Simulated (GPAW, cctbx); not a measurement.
# By hand: from a DFT structure factor to an extinction distance in Cu

Cu, Fm-3m (no. 225), a = 3.6100 Å, b = 3.6100 Å, c = 3.6100 Å, α = 90.00°, β = 90.00°, γ = 90.00°.

```csv
atom,mult.,x,y,z
Cu1,4,0,0,0
```

The cell is fixed at the measured lattice constants.

A DFT run (GPAW, PBE, 900 eV, 23×23×23 k-points, Fermi–Dirac width 0.05 eV) gives the static X-ray structure factor of 111 as 86.902 e for the conventional cell; superposed free atoms give 87.612 e. **Problem.** Find the Fourier component V of the crystal potential and the two-beam extinction distance at 200 kV in both cases.

### 1. Geometry

The cell volume is Ω = 47.05 Å³ and d(111) = 2.0842 Å, so g = 1/d = 0.4798 Å⁻¹.

### 2. The nuclei

Electrons feel nuclei as well as electrons, so the nuclear charges are summed with the same phases.

Phase sums Σ exp(2πi h·x), turned so that the total is real and positive: Cu +4.000. Then F_Z = 29 × (+4.000) = 116.00 e. The electron term has the same sign for this reflection.

### 3. Mott–Bethe

Poisson's equation, term by term, gives V = (e/4πε₀)(F_Z − F)/(πΩg²), with e/4πε₀ = 14.3996 V Å.

The prefactor is 14.3996 × 2.0842²/(π × 47.05) = 0.42321 V per electron. Free atoms: (116.00 − 87.612) × 0.42321 = 12.014 V. Crystal: (116.00 − 86.902) × 0.42321 = 12.315 V. F changes by -0.81 % and V by +2.5 %: the same 0.71 e is measured against F_Z − F = 28.4 e in place of F = 87.6 e.

### 4. Extinction distance

In the two-beam case ξ = 1/(λU) with U = 2γm₀eV/h², that is ξ = 150.41 V Å²/(γλV).

At 200 kV, λ = 0.02508 Å and γ = 1.3914. Free atoms: ξ = 359 Å. Crystal: ξ = 350 Å. The thickness fringes go as sin²(πt/ξ), so the two patterns slip by a quarter of a period when t|1/ξ₁ − 1/ξ₀| = 1/4, at t ≈ 359 nm. Thermal motion, absorption and many-beam coupling, left out here, change a real pattern.

### 5. Answer

V(111) is 12.31 V against 12.01 V, and ξ is 350 against 359 Å. Limits: static atoms, two beams.

Run times and hardware (Cu), on shared hosts:

| program | run | level | atoms | k-mesh | cutoff | hardware | wall time |
| --- | --- | --- | --- | --- | --- | --- | --- |
| GPAW | SCF and density | PBE | 1 | 23×23×23 | 900 eV | 4 MPI ranks of Arm Neoverse V1 | 17 s |
| cctbx | structure factors | – | – | – | – | 1 thread of Arm Neoverse V1 | 0.29 s |

Each time is that of one step. Some steps read the files of earlier runs, which need not all be listed here.

[Outputs are excerpts: Python notices, other lines and further rows are left out; steps that failed or that the build refused (PBEsol, TPSS) are not shown.]

[Logs are printed without paths, hosts, clocks, repeated set-up lines and the standing remarks that a program may print on its own settings, such as how far it seeks lower states.]
